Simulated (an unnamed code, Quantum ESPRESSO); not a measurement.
## RuAl (001), B2: biaxial strain and the free axis

A thin film takes the in-plane lattice of its substrate and is free along the normal. How do the free axis and the stress follow the misfit? The strained cell has c along the film normal; unstrained it is a = 2.9755 Å, b = 2.9755 Å, c = 2.9755 Å, α = 90.00°, β = 90.00°, γ = 90.00°, with 2 atoms.

Calculated with Quantum ESPRESSO 7.5, PBEsol, GBRV 1.5 ultrasoft potentials, cutoff 680 eV, Fermi–Dirac smearing 0.05 eV, k-mesh 15×15×15, no spin polarisation, no spin-orbit coupling.

Relaxed positions at 0 %:

```csv
atom,x,y,z
Ru,0.5000,0.5000,0.5000
Al,0.0000,0.0000,0.0000
```

```
ε∥ (%)   a (Å)   c (Å)  ε⊥ (%)  σ (GPa, tension positive)
    −3  2.8862  3.0663   3.052                     −11.53
    −1  2.9457  3.0039   0.954                      −3.63
     0  2.9755  2.9755   0.000                       0.01
     1  3.0052  2.9484  −0.908                       3.42
     2  3.0350  2.9233  −1.755                       6.65
     3  3.0648  2.8999  −2.541                       9.71
```

**Question.** A film of this kind shows the reflection with d = c/2 at 2θ = 61.031° (Cu Kα1, λ = 1.5406 Å). What are its in-plane strain and stress?

Least squares with y = y0 + y1 ε + y2 ε² (ε in %) gives ε⊥ = −0.004 + (−0.9322) ε + (0.0288) ε² and σ = 0.00 + (3.537) ε + (−0.101) ε² GPa. The linear terms put the ratio of free to applied strain at −0.932 and the biaxial modulus at 354 GPa.

Bragg's law gives c = 2λ/(2 sin θ) = 3.0340 Å, so ε⊥ = 1.968 %. Solving the quadratic for the root near zero gives ε∥ = −1.99 % and σ = −7.45 GPa. The run was made at −2 % and its stress is −7.48 GPa.

For a cubic crystal strained in (001), ε⊥/ε∥ = −R with R = 2C12/C11, the modulus is C11 + C12 − 2C12²/C11 = C11(1 + R/2 − R²/2), so C11 = 343 GPa and C12 = 160 GPa.

The negative ε² term means that the crystal stiffens in compression and softens in tension.

The same fit over all rows at other levels or in other programs gives the strain ratio = −0.959 with PBEsol (unnamed code).

Wall times in the study that this comes from, which may hold more runs than are used here (cell relaxation, PBEsol, AlRu, 2 atoms), on shared hosts:

| program | k-mesh | cutoff | hardware | runs | wall time |
| --- | --- | --- | --- | --- | --- |
| unnamed code | 15×15×15 | 600 eV | 4 threads of Intel Xeon 6975P-C (Granite Rapids) | 2 | 3.5 to 4.1 s each |
| unnamed code | 15×15×14 | 600 eV | 4 threads of Intel Xeon 6975P-C (Granite Rapids) | 3 | 6.4 to 7.3 s each |
| unnamed code | 14×14×15 | 600 eV | 4 threads of Intel Xeon 6975P-C (Granite Rapids) | 3 | 7 to 8.4 s each |

[Logs are printed without paths, hosts, clocks, repeated set-up lines and the standing remarks that a program may print on its own settings, such as how far it seeks lower states.]
